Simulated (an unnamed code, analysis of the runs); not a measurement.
# Scatterers in a linear Tl chain, part 6 of 7

Wanted: T(E), conductance and thermopower of the chain with each of a few defects.

unnamed code; DFT PBE, plane waves, PAW; relaxation of a chain's period (the session's first sound run).

So far, conductance of the junction (G₀): step 5 (the open system, 14 atoms, spin none, defect HH set into the chain) 0.723; step 8 (transmission, 12 atoms, spin none, defect two Tl replaced by S, 2 periods apart) 0.363.

**11. Transmission, 13 atoms, spin collinear, defect O set into the chain**

This step: DFT PBE, plane waves, PAW; transmission of a junction in a chain (unnamed code).

The transmission is computed for this geometry, now with spin, unlike the transmission run before, since moments are present or seeded here.

The input, input.yaml:

```yaml
crystal:
  lattice:
    - [7.5, 0.0, 0.0]
    - [0.0, 7.5, 0.0]
    - [0.0, 0.0, 37.63481719]
  atoms:
    - { symbol: Tl, position: [0.5, 0.5, 0.0] }
    - { symbol: Tl, position: [0.5, 0.5, 0.080428222] }
    - { symbol: Tl, position: [0.5, 0.5, 0.160856444] }
    - { symbol: Tl, position: [0.5, 0.5, 0.241284666] }
    - { symbol: Tl, position: [0.5, 0.5, 0.3180312182], spin: 0.44 }
    - { symbol: Tl, position: [0.5, 0.5, 0.3959081175], spin: 0.38 }
    - { symbol: Tl, position: [0.5, 0.5, 0.4826962122] }
    - { symbol: Tl, position: [0.5, 0.5, 0.5942986355] }
    - { symbol: Tl, position: [0.5, 0.5, 0.6805807265], spin: 0.41 }
    - { symbol: Tl, position: [0.5, 0.5, 0.758715334] }
    - { symbol: Tl, position: [0.5, 0.5, 0.839143556] }
    - { symbol: Tl, position: [0.5, 0.5, 0.919571778] }
    - { symbol: O, position: [0.5, 0.5, 0.538507555], spin: 0.08 }
magnetization:
  spin_polarized: true
kpoints:
  mp_grid: { grid: [1, 1, 4] }
scf:
  occupations: { method: fermi_dirac, width: 0.05 }
hamiltonian:
  xc: pbe
output:
  transmission:
    e_range: [-2, 2]
    de: 0.035
    kmesh: [1, 1]
    reduced_basis: true
    leads: [[11, 0]]
  dos: { projected: true, e_range: [-4, 3] }
  write_potential: true
  write_density: true
  volumetric_format: npy
```

Started as:

```bash
$ dft run input.yaml --threads 4 --pin off --max-ram 8192MiB --backend cpu --events-out ev --progress --plain --runs-dir out
```

Numbers of over 12 decimals in the logs are rounded to 6 here.

Output:

```text
[...]
Crystal: 13 atoms, lattice volume = 2116.958 Å³
Basis set: ecut = 420 eV, 41469 PW (Γ)
Bands: 98, of which v1, the nominal top of the filled ones, is band 81 counted from 1 (80 counted from 0)
Symmetry: 8 space group operations
[...]
k-points: 3 of 4 (time reversal used)
[...]
Starting moments: Σ|m| = 1.31 μB on 4 of 13 sites
[...]
SCF iter   1: F=—  HF=-137889.025084 eV  |F-HF|=—  |Δ(HF+E_count)|=         —  Δρ=1.26e-2 (↑1.19e-2 ↓1.26e-2)  dr2=2.12e1  dr2_m=1.96e-1  M=0.358 μB ∫|m|=0.516 μB  β_m=0.30  ethr=3.10e-3  ⟨swp⟩=5.0  Hψ=1848  notcnv=0
[...]
SCF iter  15: F=—  HF=-137884.273957 eV  |F-HF|=—  |Δ(HF+E_count)|=   1.65e-2  Δρ=5.46e-4 (↑5.46e-4 ↓4.00e-4)  dr2=4.14e-1  dr2_m=1.06e-3  M=2.421 μB ∫|m|=5.204 μB  β_m=0.30  ethr=1.54e-6  ⟨swp⟩=2.5  Hψ=1168  notcnv=0  defer=9
[...]
spin-set hold released at iteration 15 (site moments' squared step at or under half its running peak, from the soft ceiling on): the magnetisation degrees of freedom join the quasi-Newton model from the next iteration; the mixer history was flushed
SCF iter  16: F=—  HF=-137884.264672 eV  |F-HF|=—  |Δ(HF+E_count)|=   9.28e-3  Δρ=3.51e-4 (↑3.51e-4 ↓3.24e-4)  dr2=1.92e-1  dr2_m=5.14e-4  M=2.377 μB ∫|m|=5.201 μB  β_m=0.62  ethr=1.54e-6  ⟨swp⟩=2.2  Hψ=713  notcnv=0  defer=9
[...]
SCF iter  27: F=-137884.258126 eV  HF=-137884.258126 eV  |F-HF|=3.75e-9  |Δ(HF+E_count)|=   2.53e-9  Δρ=1.48e-7 (↑1.45e-7 ↓1.48e-7)  dr2=4.61e-9  dr2_m=1.52e-10  M=2.194 μB ∫|m|=5.238 μB  ethr=2.21e-11  ⟨swp⟩=3.5  Hψ=1221  notcnv=0
SCF 1 converged in 27 iterations: F = -137884.258126 eV  dr2 = 4.61e-9
[...]
transmission: 94 of 564 steps passed
transmission: 141 of 564 steps passed
[...]
transmission: 564 of 564 steps passed
[...]
SCF converged after 27 iterations
Magnetization: 2.1941 μB (82.0970 up, 79.9030 down)
Absolute magnetization: 5.2966 μB (∫|ρ↑−ρ↓|, with the PAW one-centre terms)
[...]
Per-site moments (μB) at R_I (Å): [(-0.120460, 1.248597), (-0.120898, 1.248597), (-0.040920, 1.248597), (0.081052, 1.191441), (0.147216, 1.191441), (0.128876, 1.208989), (0.00580484, 0.866435), (0.0060496, 0.866121), (0.139337, 1.212990), (0.156203, 1.212990), (0.088818, 1.248597), (-0.041671, 1.248597), (0.022627, 0.866121)]
Free energy (F): -137884.258126 eV
[...]
Internal energy: -137884.128080 eV  (E = F + TS)
E sigma→0 (E₀):  -137884.193103 eV
Entropy (-TS):   -0.130046 eV (-10.004 meV/atom)
Fermi energy:    -0.686826 eV
[...]
--- Band table (eV; the first three rows and the last of 6) ---
  k-point 0 ↑: bands = [... 77 lower, -0.9433, -0.9433, -0.9130, -0.9130, -0.7602, -0.5588, -0.5588, -0.4237, ... 13 higher]
  k-point 1 ↑: bands = [... 77 lower, -0.9460, -0.9460, -0.9237, -0.9092, -0.9092, -0.5696, -0.5696, -0.4052, ... 13 higher]
  k-point 2 ↑: bands = [... 77 lower, -1.0957, -0.9483, -0.9483, -0.9058, -0.9058, -0.5788, -0.5788, -0.3873, ... 13 higher]
  k-point 2 ↓: bands = [... 77 lower, -0.9092, -0.9092, -0.8301, -0.6135, -0.6135, -0.4247, -0.4247, -0.2209, ... 13 higher]
--- Transmission ---
  basis      : 497 plane waves across, 47 finite elements along
  points     : 1, standing for a mesh of 1 x 1
[...]
filled         : 69.2 meV under the level at which it is neutral
    channels       : 1.000000e0 up, 3.000000e0 down
[...]
junction   : crystal 0 to crystal 0, 1.51 to 36.12 Å
    transmission   : 2.703617e-1 up, 2.472560e-1 down
    error estimate : 3.174933e-5 up, 3.433695e-5 down from the reduction of the transverse basis, at the most 8.877978e-3 at 1.920000 eV
    conductance    : 3.6373e13 S/m² at 300 K (3.6453e13 on every other energy)
[...]
resistance     : 2.2350e-2 Ω µm² beyond half of each lead's own
```

Run time: 2.7 min. Hardware: 4 threads of Intel Xeon Platinum 8259CL at 2.50GHz (Skylake/Cascade Lake), shared host; peak memory 4 GiB; 9.6 min of CPU time.

This step gave:

```
energy at zero smearing                                       : -137884.1931 eV
total moment                                                  : 2.194 μB
absolute moment                                               : 5.297 μB
transmission at the energy nearest the Fermi level, spin up   : 0.2704
transmission at the energy nearest the Fermi level, spin down : 0.2473
channels at the energy nearest the Fermi level, spin up       : 1
channels at the energy nearest the Fermi level, spin down     : 3
step of the lead's Hamiltonian                                : 198.9 meV
conductance of the junction                                   : 0.2641 G₀
```

The transmission by energy, zero at the Fermi level:

```
energy (eV)  spin up  spin down
     -2.000        0          0
     -1.790        0          0
     -1.615        0          0
     -1.405        0          0
     -1.195        0     0.0245
     -0.985    0.604     0.0509
     -0.950    0.657     0.0555
     -0.810    0.567     0.0750
     -0.600    0.427      0.110
     -0.390    0.341      0.153
     -0.215    0.298      0.195
     -0.005    0.270      0.247
      0.100    0.587      0.276
      0.205    0.397      0.345
      0.415    0.325      0.750
      0.590    0.363      0.559
      0.800    0.484      0.574
      1.010    0.620      0.684
      1.185    0.736      0.811
      1.395    0.989      0.958
      1.605     1.28       1.07
      1.640     1.29       1.08
      1.815     1.10       1.10
      1.920     1.39       1.06
```

Open channels of the lead against energy, zero at the Fermi level:

```
energy (eV)  spin up  spin down
     -1.405        0          0
     -1.195        0          1
     -0.985        1          1
     -0.810        1          1
     -0.600        1          1
     -0.390        1          1
     -0.215        1          3
     -0.005        1          3
      0.205        3          3
      0.415        3          3
      0.590        3          3
      0.800        3          3
      1.010        3          3
      1.185        3          3
      1.395        3          3
      1.605        3          3
      1.815        3          3
```

Projected DOS an atom over height of the atomic layer and energy from the Fermi level. Layers: Tl Tl Tl Tl Tl Tl Tl O Tl Tl Tl Tl Tl (hydrogen named only where alone); broadened by a Gaussian of 0.15 eV, since few k-points sample the long cell.

Values in states/eV, 22 rows by 13 columns, each cell a mean:
```
0.85 0.77 1.12 0.48 1.20 0.25 1.88 0.25 2.04 0.23 1.42 0.55 1.02
1.06 0.93 1.03 0.86 1.15 0.58 1.48 0.23 1.54 0.59 1.26 0.96 0.94
1.47 1.38 1.08 1.33 0.98 1.27 1.30 0.26 1.28 1.24 1.09 1.38 1.03
1.58 1.58 0.84 1.49 0.69 1.89 1.03 0.18 0.98 1.89 0.82 1.50 0.81
1.12 1.25 1.63 1.30 1.15 2.57 0.78 0.12 0.77 2.55 1.24 1.41 1.59
1.56 1.59 2.39 1.75 1.35 2.08 0.51 0.13 0.49 2.01 1.33 1.91 2.53
1.75 1.72 1.86 1.78 1.83 1.55 0.29 0.15 0.32 1.79 2.01 1.89 1.98
1.07 1.08 0.99 1.27 1.63 1.28 0.19 0.08 0.18 1.12 1.34 1.05 0.94
0.34 0.34 0.31 0.30 0.31 0.23 0.06 0.05 0.05 0.16 0.22 0.26 0.30
0.65 0.65 0.57 0.39 0.27 0.19 0.09 0.09 0.09 0.17 0.26 0.44 0.57
0.22 0.22 0.19 0.14 0.10 0.07 0.03 0.03 0.03 0.06 0.10 0.15 0.20
0.01 0.01 0.01 0.01 0.00 0.00 0.00 0.00 0.00 0.00 0.00 0.01 0.01
0.00 0.00 0.00 0.00 0.00 0.00 0.00 0.00 0.00 0.00 0.00 0.00 0.00
0.00 0.00 0.00 0.01 0.01 0.02 0.05 0.10 0.05 0.02 0.01 0.01 0.00
0.02 0.02 0.04 0.07 0.11 0.22 0.49 1.01 0.48 0.23 0.12 0.06 0.03
0.03 0.03 0.05 0.10 0.15 0.31 0.80 2.94 0.80 0.32 0.16 0.08 0.04
0.01 0.01 0.01 0.02 0.03 0.07 0.81 7.97 0.81 0.07 0.03 0.02 0.01
0.00 0.00 0.00 0.00 0.00 0.00 0.35 3.95 0.35 0.00 0.00 0.00 0.00
0.00 0.00 0.00 0.00 0.00 0.00 0.02 0.20 0.02 0.00 0.00 0.00 0.00
0.00 0.00 0.00 0.00 0.00 0.00 0.00 0.00 0.00 0.00 0.00 0.00 0.00
0.06 0.07 0.07 0.08 0.09 0.06 0.03 0.01 0.03 0.04 0.05 0.05 0.05
0.39 0.44 0.46 0.52 0.51 0.35 0.19 0.05 0.18 0.21 0.28 0.30 0.33
```
Columns: height of the atomic layer (Å) from 0 to 34.6 (not evenly spaced); rows upwards: energy from the Fermi level (eV) from -3.98 to 1.47.

The conductance is 0.264 G₀, with 1 spin-up and 3 spin-down channels open in the lead. The lead's Hamiltonian steps by 198.9 meV, which the program calls too much for a lead. The largest term of the program's error estimate is 46 %.

**12. Landauer integrals, 13 atoms**

This step: Landauer integrals over the computed T(E), interpolated linearly between its energies (analysis of the runs above).

Numbers from this step:

```
conductance at 300 K, interpolated from T(E) : 0.2661 G₀
thermopower at 300 K                         : -10.78 μV/K
Lorenz number over L0                        : 1.099
spin polarisation of the transmission        : 4.131 %
```

T(E) held rigid; rough near sharp steps of T(E). Table of conductance at 300 K by shift of the leads' level:

```
shift of the leads' level (eV)  conductance at 300 K (G₀)
                         -1.30                    0.00543
                         -1.15                     0.0162
                         -1.00                      0.188
                         -0.90                      0.338
                         -0.75                      0.304
                         -0.60                      0.269
                         -0.45                      0.251
                         -0.30                      0.246
                         -0.20                      0.247
                         -0.05                      0.257
                          0.10                      0.365
                          0.25                      0.421
                          0.40                      0.534
                          0.55                      0.470
                          0.65                      0.473
                          0.80                      0.530
                          0.95                      0.615
                          1.10                      0.712
                          1.25                      0.830
                          1.35                      0.926
                          1.50                       1.08
                          1.65                       1.18
```

T(E) held rigid; rough near sharp steps of T(E). Thermopower at 300 K against shift of the leads' level:

```
shift of the leads' level (eV)  thermopower at 300 K (μV/K)
                         -1.30                        -84.7
                         -1.20                        -48.2
                         -1.15                        -67.0
                         -1.05                         -171
                         -1.00                         -101
                         -0.90                        -4.99
                         -0.80                         6.46
                         -0.75                         6.67
                         -0.65                         5.52
                         -0.60                         4.71
                         -0.50                         3.02
                         -0.40                         1.42
                         -0.35                        0.704
                         -0.25                       -0.515
                         -0.20                        -1.02
                         -0.10                        -2.16
                          0.00                        -10.8
                          0.05                        -24.6
                          0.15                        -3.60
                          0.20                        -5.14
                          0.30                        -16.7
                          0.35                        -7.40
                          0.45                         7.08
                          0.55                         2.81
                          0.60                       -0.528
                          0.70                        -5.05
                          0.75                        -6.28
                          0.85                        -7.28
                          0.95                        -7.22
                          1.00                        -7.13
                          1.10                        -7.17
                          1.15                        -7.35
                          1.25                        -7.86
                          1.35                        -8.17
                          1.40                        -8.01
                          1.50                        -6.46
                          1.55                        -4.95
                          1.65                       -0.693
```

The two levels move by half the bias each and T(E) is held rigid. Current from the zero-bias T(E) against bias:

```
bias (V)  current from the zero-bias T(E) (μA)
   0.000                                     0
   0.100                                  2.09
   0.200                                  4.36
   0.300                                  6.82
   0.400                                  9.30
   0.500                                  11.8
   0.600                                  14.5
   0.700                                  17.4
   0.800                                  20.5
   0.900                                  23.5
   1.000                                  26.4
   1.100                                  29.2
   1.200                                  32.0
   1.300                                  34.9
   1.400                                  37.9
   1.500                                  40.9
   1.600                                  44.2
   1.700                                  47.5
   1.800                                  51.0
   1.900                                  54.6
   2.000                                  58.1
```

The thermopower is -10.8 μV/K. The Lorenz ratio is 1.10, where the Wiedemann-Franz law gives 1. Moving the level by up to 0.1 eV either way gives -25 to -2.2 μV/K.

[end of part 6 of 7]

[Logs are printed without paths, hosts, clocks, repeated set-up lines and the standing remarks that a program may print on its own settings, such as how far it seeks lower states.]

[Hosts, paths, dates, database ids (printed as entryN), source tags and the programs' standing remarks are cut or masked in the printed files.]
